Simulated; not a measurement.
# Metal on semiconductor: SiC/WS2/Mg, part 3 of 5

Aim: where the metal's Fermi level sits in the semiconductor's gap in SiC/WS2/Mg, and what the stack passes. The semiconductor is SiC zinc blende(111), undoped, with its far face capped by hydrogen, and the metal is Mg hcp(0001), with WS2 2H layers between them (two layers in the relaxed core). After relaxation the nearest pair at the metal is Mg–S at 2.67 Å, along the normal. The common net has a side of 3.097 Å, which strains the semiconductor by +0.0 %, the layer between by -2.3 % and the metal by -2.9 %, against typed lattice constants near PBE's. The first steps treat the bulk crystals alone.

PBE+D3(BJ) DFT, plane waves, PAW files (the session's first sound run).

So far. Step 4 (Relaxation): The largest force component on a free atom ends at 0.029 eV/Å. At one or more of this run's solves the program warned of density in the dipole ramp over its bound, where dipole, forces and levels can be off.

**5. T(E) from the semiconductor into the metal, atomic planes in the barrier 6, gap between the electrodes 14.32 Å**

This step: PBE DFT, plane waves, PAW files; ballistic transmission by layer matching between semi-infinite leads.

System of this step: SiC/WS2/Mg. The cell holds 39 atoms: 10 C, 10 Si, 4 S, 2 W, 12 Mg and 1 H. Cell: a = 3.097 Å, b = 3.097 Å, c = 94.630 Å, α = 90.0°, β = 90.0°, γ = 120.0°. Regions: left electrode, 20 atoms (10 C and 10 Si); barrier, 6 atoms (4 S and 2 W); right electrode, 12 atoms (12 Mg). Vacuum lies along c.

The semiconductor is one lead and the metal the other. The lead's open channels mark its band edges against the Fermi level.

input.yaml

```yaml
crystal:
  lattice:
    - [3.097, 0.0, 0.0]
    - [-1.5485, 2.6820806755, 0.0]
    - [0.0, 0.0, 94.6301455856]
  atoms:
    - { symbol: C, position: [0.66666667, 0.33333333, 0.1595686016] }
    - { symbol: Si, position: [0.0, 0.0, 0.1661482008] }
    - { symbol: C, position: [0.0, 0.0, 0.1860649813] }
    - { symbol: Si, position: [0.33333333, 0.66666667, 0.1926445805] }
    - { symbol: C, position: [0.33333333, 0.66666667, 0.212561361] }
    - { symbol: Si, position: [0.66666667, 0.33333333, 0.2191409602] }
    - { symbol: C, position: [0.66666667, 0.33333333, 0.2390577407] }
    - { symbol: Si, position: [0.0, 0.0, 0.2456373399] }
    - { symbol: C, position: [0.0, 0.0, 0.2655541203] }
    - { symbol: Si, position: [0.33333333, 0.66666667, 0.2721337195] }
    - { symbol: C, position: [0.33333333, 0.66666667, 0.2920505] }
    - { symbol: Si, position: [0.66666667, 0.33333333, 0.2986300992] }
    - { symbol: C, position: [0.66666667, 0.33333333, 0.3185468797] }
    - { symbol: Si, position: [0.0, 0.0, 0.3251264789] }
    - { symbol: C, position: [0.0, 0.0, 0.3450432594] }
    - { symbol: Si, position: [0.33333333, 0.66666667, 0.3516228586] }
    - { symbol: C, position: [0.33333333, 0.66666667, 0.3715396391] }
    - { symbol: Si, position: [0.66666667, 0.33333333, 0.3781192383] }
    - { symbol: C, position: [0.66666667, 0.33333333, 0.3983439219] }
    - { symbol: Si, position: [0.0, 0.0, 0.4042754402] }
    - { symbol: S, position: [0.0, 0.0, 0.42811087] }
    - { symbol: W, position: [0.66666667, 0.33333333, 0.4456316981] }
    - { symbol: S, position: [0.0, 0.0, 0.4626698606] }
    - { symbol: S, position: [0.66666667, 0.33333333, 0.4934527464] }
    - { symbol: W, position: [0.0, 0.0, 0.5103722195] }
    - { symbol: S, position: [0.66666667, 0.33333333, 0.5274046236] }
    - { symbol: Mg, position: [0.66666667, 0.33333333, 0.5555724033] }
    - { symbol: Mg, position: [0.33333333, 0.66666667, 0.5828669366] }
    - { symbol: Mg, position: [0.66666667, 0.33333333, 0.6098264061] }
    - { symbol: Mg, position: [0.33333333, 0.66666667, 0.6367407611] }
    - { symbol: Mg, position: [0.66666667, 0.33333333, 0.6636551161] }
    - { symbol: Mg, position: [0.33333333, 0.66666667, 0.6905694711] }
    - { symbol: Mg, position: [0.66666667, 0.33333333, 0.7174838261] }
    - { symbol: Mg, position: [0.33333333, 0.66666667, 0.7443981811] }
    - { symbol: Mg, position: [0.66666667, 0.33333333, 0.7713125361] }
    - { symbol: Mg, position: [0.33333333, 0.66666667, 0.7982268911] }
    - { symbol: Mg, position: [0.66666667, 0.33333333, 0.8251412462] }
    - { symbol: Mg, position: [0.33333333, 0.66666667, 0.8520556012] }
    - { symbol: H, position: [0.66666667, 0.33333333, 0.1479443988] }
kpoints:
  mp_grid: { grid: [12, 12, 1] }
scf:
  occupations: { method: fermi_dirac, width: 0.1 }
  max_iter: 150
hamiltonian:
  xc: pbe
efield:
  axis: 3
  dipole_correction: true
output:
  transmission:
    kmesh: [18, 18]
    e_range: [-2.5, 2.5]
    de: 0.05
    leads: [[8, 10], [32, 34]]
  dos: { projected: true, e_range: [-6, 5], de: 0.05 }
  write_potential: true
  write_density: true
  volumetric_format: npy
  elf: true
```

Started as:

```bash
$ dft run input.yaml --threads 4 --pin off --max-ram 12288MiB --backend cpu --events-out ev --progress --plain --runs-dir out
```

Numbers of over 12 decimals in the logs are rounded to 6 here.

Log:

```text
[...]
Crystal: 39 atoms, lattice volume = 786.036 Å³
Basis set: ecut = 420 eV, 15269 PW (Γ)
Bands: 166, of which v1, the nominal top of the filled ones, is band 127 counted from 1 (126 counted from 0)
Symmetry: 6 space group operations
[...]
k-points: 19 of 144 (time reversal used)
[...]
SCF iter   1: F=—  HF=-56353.995152 eV  |F-HF|=—  |Δ(HF+E_count)|=         —  Δρ=3.81e-3  dr2=2.47e1  ethr=1.77e-3  p=-0.087 e·Å  D=-2.01e-2 V/Å  ΔV_dip=1.90 eV  dr2_dipole=6.51e0  V_vac-E_F(+/−)=3.78/1.88 eV  ⟨swp⟩=11.8  Hψ=18859  notcnv=0  defer=136
[...]
SCF iter  14: F=-56353.832831 eV  HF=-56353.832831 eV  |F-HF|=6.41e-8  |Δ(HF+E_count)|=   6.85e-9  Δρ=9.24e-7  dr2=6.70e-8  ethr=3.95e-11  p=-0.038 e·Å  D=-8.84e-3 V/Å  ΔV_dip=0.84 eV  dr2_dipole=4.07e-9  V_vac-E_F(+/−)=3.74/2.91 eV  ⟨swp⟩=21.1  Hψ=12812  notcnv=0
SCF 1 converged in 14 iterations: F = -56353.832831 eV  dr2 = 6.70e-8
[...]
transmission: 258 of 2553 steps passed
transmission: 514 of 2553 steps passed
[...]
transmission: 2553 of 2553 steps passed
WARN: The output density's exchange-correlation potential varies sharply where the density is thin. Do not read a vacuum level from v_tot or v_xc, or from such a field of the output density. On a cell that repeats whose density bears no net charge and no dipole along the vacuum's axis use v_es (v_loc + v_h of the components); under efield.dipole_correction with no amplitude use v_es + v_field, which holds any externa [...]
SCF converged after 14 iterations
Free energy (F): -56353.832831 eV
[...]
Internal energy: -56353.549489 eV  (E = F + TS)
E sigma→0 (E₀):  -56353.691160 eV
Entropy (-TS):   -0.283342 eV (-7.265 meV/atom)
Fermi energy:    5.777546 eV
Dipole field:    D = -0.008796 V/Å  (p = -0.038208 e·Å, saw-weighted, corrected)
Work function:   Φ+ = 3.7401 eV   Φ− = 2.9078 eV
[...]
--- Band table (eV; the first three rows and the last of 19) ---
  k-point 0: bands = [... 123 lower, 4.3691, 4.4958, 4.4958, 4.7461, 5.5796, 6.5020, 6.5739, 6.5739, ... 35 higher]
  k-point 1: bands = [... 123 lower, 4.2518, 4.3251, 4.4243, 4.8129, 5.6781, 6.3567, 6.5616, 6.5920, ... 35 higher]
  k-point 2: bands = [... 123 lower, 4.0330, 4.2123, 4.4228, 5.0506, 5.8949, 5.9654, 6.5451, 6.5665, ... 35 higher]
  k-point 18: bands = [... 123 lower, 5.6724, 5.7259, 5.7434, 5.9097, 5.9280, 5.9659, 5.9781, 6.0522, ... 35 higher]
--- Transmission ---
  basis      : 73 plane waves across, 69 finite elements along
  points     : 37, standing for a mesh of 18 x 18
  energies   : 101 from -2.500000 to 2.500000 eV about the Fermi level, 0.050000 eV apart; the leads are filled to 0.000000 eV, and channels, transmission and decay are at 0.000000 eV
  crystal 0  : C1Si1, at the sites [8, 10], period 2.5074 Å, over 22.57 Å; its Hamiltonian steps by up to 41.8 meV: too much for a lead, lay more layers or, if its atoms are ordered, name the step of that order
    offset         : up to 0.0000 Å between an atom of the period and one for which it stands
    channels       : 0.000000e0 a spin
    conductance    : none, the energies end too early or step too widely for 300 K: set another output.transmission.e_range or a lower de, or, where they end at an eighth of basis.ecutwfc, a higher one
    slowest decay  : 0.0385 /Å at (0.5000, 0.0000)
  crystal 1  : Mg2, at the sites [32, 34], period 5.0938 Å, over 28.02 Å; its Hamiltonian steps by up to 6.3 meV
[...]
channels       : 7.438272e-1 a spin
[...]
slowest decay  : 0.0127 /Å at (0.3333, 0.2778)
  junction   : crystal 0 to crystal 1, 26.38 to 63.38 Å
    transmission   : 0.000000e0 a spin
[...]
```

Elapsed: 2 min, on 4 threads of Intel Xeon 6975P-C (Granite Rapids), shared host; peak memory 4.4 GiB.

This step gave:

| Item | Value |
| --- | --- |
| free energy | -56353.8328 eV |
| Fermi energy | 5.778 eV |
| level to which the leads are filled | 0 eV from the Fermi level |
| transmission at the Fermi level (a spin, zone mean) | 0 |
| channels of the lower lead | 0 |
| channels of the upper lead | 0.7438 |
| potential step in the lower lead | 41.8 meV |
| potential step in the upper lead | 6.3 meV |
| work function, upper face | 3.740 eV |
| work function, lower face | 2.908 eV |
| dipole moment | -0.03821 e·Å |
| dipole field | -0.008796 V/Å |

One spin. Table of transmission, zone mean by energy, zero at the Fermi level:

```
energy (eV)  transmission, zone mean
     -2.400                   0.0795
     -2.200                  0.00536
     -2.000                  0.00143
     -1.800                   3.4e-4
     -1.600                   3.0e-6
     -1.400                        0
     -1.200                        0
     -1.000                        0
     -0.800                        0
     -0.600                        0
     -0.400                        0
     -0.200                        0
      0.000                        0
      0.200                   1.2e-5
      0.400                   5.7e-5
      0.600                  0.00105
      0.800                   6.4e-4
      1.000                  0.00164
      1.200                  0.00812
      1.400                   0.0612
      1.600                    0.101
      1.700                    0.162
      1.800                    0.118
      2.000                   0.0824
      2.200                    0.176
      2.300                    0.171
      2.400                    0.179
```

One spin. Table of open channels, zone mean by energy, zero at the Fermi level:

```
energy (eV)  lower lead  upper lead
     -2.400        1.14       0.873
     -2.200       0.806       0.920
     -2.000       0.620       0.948
     -1.800       0.435       0.963
     -1.600       0.269       0.907
     -1.400       0.102       0.963
     -1.200           0        1.00
     -1.000           0       0.929
     -0.800           0       0.910
     -0.600           0       0.713
     -0.400           0       0.781
     -0.200           0       0.818
      0.000           0       0.744
      0.200      0.0278       0.892
      0.400      0.0648       0.954
      0.600       0.120        1.16
      0.800       0.176        1.31
      1.000       0.213        1.25
      1.200       0.306        1.25
      1.400       0.343        1.32
      1.600       0.361        1.32
      1.800       0.491        1.23
      2.000       0.528        1.23
      2.200       0.602        1.30
      2.400       0.676        1.50
```

Projected DOS an atom over height of the atomic layer and energy from the Fermi level. Layers: H C Si C Si C Si C Si C Si C Si C Si C Si C Si C Si S W S S W S Mg Mg Mg Mg Mg Mg Mg Mg Mg Mg Mg Mg; projections on atoms miss part of the total, and the computed bands can run out at the top of the range; a column is the mean of 3 neighbouring layers, the last of those left over.

Ten even steps from '_' (0.00 states/eV) to '@' (1.02 states/eV), each cell a mean:
```
....::::::::::....________
::::------::--....________
::::--::--::--::::________
..::::::--::++--==________
............::++++________
__..........::##%%________
__________....%%@@________
____________..##@@______..
____________..##==........
____________..--..__......
____________..--__........
__________________........
__________________::....::
..::..::..____..::::::::::
::==::==::::__**##::::::::
--++==++--==__++==::::::::
--**==++==++..**%%::::::::
--**==++==**--**%%::::::::
--**==++==**==%%%%::::::::
--++--++==++==%%**::::::::
::----==--====##**..::::..
--------::--==++++........
```
Columns: height of the atomic layer (Å) from 14.9 to 78.1 (not evenly spaced); rows upwards: energy from the Fermi level (eV) from -6 to 5.

Electrostatic potential energy in the ca plane at fractional y = 0.333, with atoms of C and Si and W and S and Mg and H within 0.2 Å of it. With pseudopotentials it is smooth inside the atoms' cores, unlike the true potential.

Values in eV, 5 rows by 16 columns, each cell a mean:
```
  5   1 -26  -3 -14   3   7   3 -28 -23   4   8   2 -22  -2   0
  6  -6 -52 -16 -49   2   8   3 -45 -40   5   9  -5 -29  -6  -1
  5   1 -27  -3 -15   4   7   3 -29 -24   5   8   2 -22  -2   0
  0   5   2   5   0  -1   3  -1   0   1  -1   7   8   4  -5  -7
  0   5   2   5  -1  -1   3  -2   1   1  -2   7   8   5  -5  -8
```
Columns run along c (16.0 Å, from fractional 0.35 to 0.52 of the cell; values clipped at the 3rd and 97th percentile), rows up along a (3.1 Å). Atoms in or near the plane, at fractional coordinates: Si at (0.38, 0.67), C at (0.40, 0.67), W at (0.45, 0.67), S at (0.49, 0.67).

Valence density in the ca plane at fractional y = 0.333, with atoms of C and Si and W and S and Mg and H within 0.2 Å of it. It is the smooth field of the valence electrons, not physical close to the nuclei.

Ten steps, logarithmic in the rise over the least value, from '0' (0.0 e/Å³) to '9' (4.9 e/Å³), each cell a mean:
```
22233322234544345665321234446886544320024566
21112211134333556776420123358999643200136666
20001110123213567776410012369999742100146635
21112211134433456776420123358998643210135666
22234332234544345565321234445776444320024566
33455543344543223444322345544444455431002334
33456543344543112343323455543334455532000223
33455543334543223444322345544444455431002344
```
Columns run along c (16.0 Å, from fractional 0.33 to 0.50 of the cell), rows up along a (3.1 Å). Atoms in or near the plane, at fractional coordinates: Si at (0.38, 0.67), C at (0.40, 0.67), W at (0.45, 0.67), S at (0.49, 0.67).

ELF in the ca plane at fractional y = 0.333, with atoms of C and Si and W and S and Mg and H within 0.2 Å of it. It is the smooth field of the valence electrons, not physical close to the nuclei.

Ten even steps from '0' (0.00 × 1e-1) to '9' (9.97 × 1e-1), each cell a mean:
```
00000000000000000146776788621234531136764456
00000000000000001589998547620001110023322687
00000000000000001699999314520000000012132697
00000000000000001479998557620011110124432587
00000000000000000135665688621245531236764356
00000000000000000000112466423578863346774212
00000000000000000000001244224689963345664101
00000000000000000001113577523468853246775223
```
Columns run along c (16.0 Å, from fractional 0.07 to 0.24 of the cell), rows up along a (3.1 Å). Atoms in or near the plane, at fractional coordinates: C at (0.16, 0.67), Si at (0.22, 0.67), H at (0.15, 0.67).

The semiconductor's channels close between -1.30 and +0.05 eV. In the worse lead the potential repeats within 42 meV, which the program flags as too much for a lead, so a field runs through the lead, as a polar stacking gives, or the lead is short.

(Continued in part 4 of 5.)

[Logs are printed without paths, hosts, clocks, repeated set-up lines and the standing remarks that a program may print on its own settings, such as how far it seeks lower states.]

[Hosts, paths, dates, database ids (printed as entryN), source tags and the programs' standing remarks are cut or masked in the printed files.]
